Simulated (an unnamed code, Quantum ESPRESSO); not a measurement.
# Calculated records

```json
{"subject": "Evanescent states of SrHfO3, cubic perovskite type, lattice constant set to 3.915 Å", "lattice_ang": [[3.915, 0.0, 0.0], [0.0, 3.915, 0.0], [0.0, 0.0, 3.915]], "atoms": [["Sr", 0.0, 0.0, 0.0], ["O", 0.5, 0.5, 0.0], ["Hf", 0.5, 0.5, 0.5], ["O", 0.5, 0.0, 0.5], ["O", 0.0, 0.5, 0.5]], "method": "plane-wave DFT, LDA, JTH PAW pseudopotentials (and 2 further levels or steps)", "program": "Quantum ESPRESSO 7.5 and the unnamed code", "settings_of_one_run": "cutoff 45 Ry, fixed occupations, nbnd 24, SCF threshold 1.00e-9 Ry, jth-lda-2.0 potentials, 6×6×6 k-mesh, mpi ranks 2, pools 2, omp threads 1", "notes": "The structure was built from a prototype and need not be the compound’s stable phase. A semilocal gap is too small, often by a third to a half and by more in narrow-gap crystals, so real barriers decay faster. Spin-orbit coupling is left out; depending on the atoms that carry the levels of interest, it can split and shift them by tenths of an eV to an eV or more.", "results": {"gap_on_the_scf_mesh": "3.81 eV", "smallest_kappa_at_mid_gap_among_the_four_k_points_at_the_zone_centre": "0.275 Å⁻¹", "peak_of_the_smallest_kappa_in_the_stop_band_at_the_zone_centre": "0.293 Å⁻¹", "peak_of_the_smallest_kappa_in_the_stop_band_at_1_over_2_0": "0.330 Å⁻¹", "peak_of_the_smallest_kappa_in_the_stop_band_at_1_over_4_0": "0.315 Å⁻¹", "energy_of_the_peak_at_the_zone_centre_over_the_highest_filled_level": "2.38 eV", "peak_at_the_zone_centre_by_dft": "0.287 Å⁻¹"}}
```

Measured cost of this study's runs, whether or not they are used above (LDA, SrHfO3, 5 atoms), on shared hosts:

| program | run | k-mesh | cutoff | hardware | runs | wall time |
| --- | --- | --- | --- | --- | --- | --- |
| unnamed code | SCF and transmission | 6×6×6 | 420 eV | 2 threads of Intel Xeon 6975P-C (Granite Rapids) | 1 | 13 s |

Each time is that of one step. Some steps read the files of earlier runs, which need not all be listed here.

[Logs are printed without paths, hosts, clocks, repeated set-up lines and the standing remarks that a program may print on its own settings, such as how far it seeks lower states.]

[Hosts, paths, dates, database ids (printed as entryN), source tags and the programs' standing remarks are cut or masked in the printed files.]

[Maps of the electrostatic potential energy from the unnamed code leave out the sawtooth potential of an applied field or a dipole correction, so their vacuum need not be flat; planar profiles and work functions include it.]
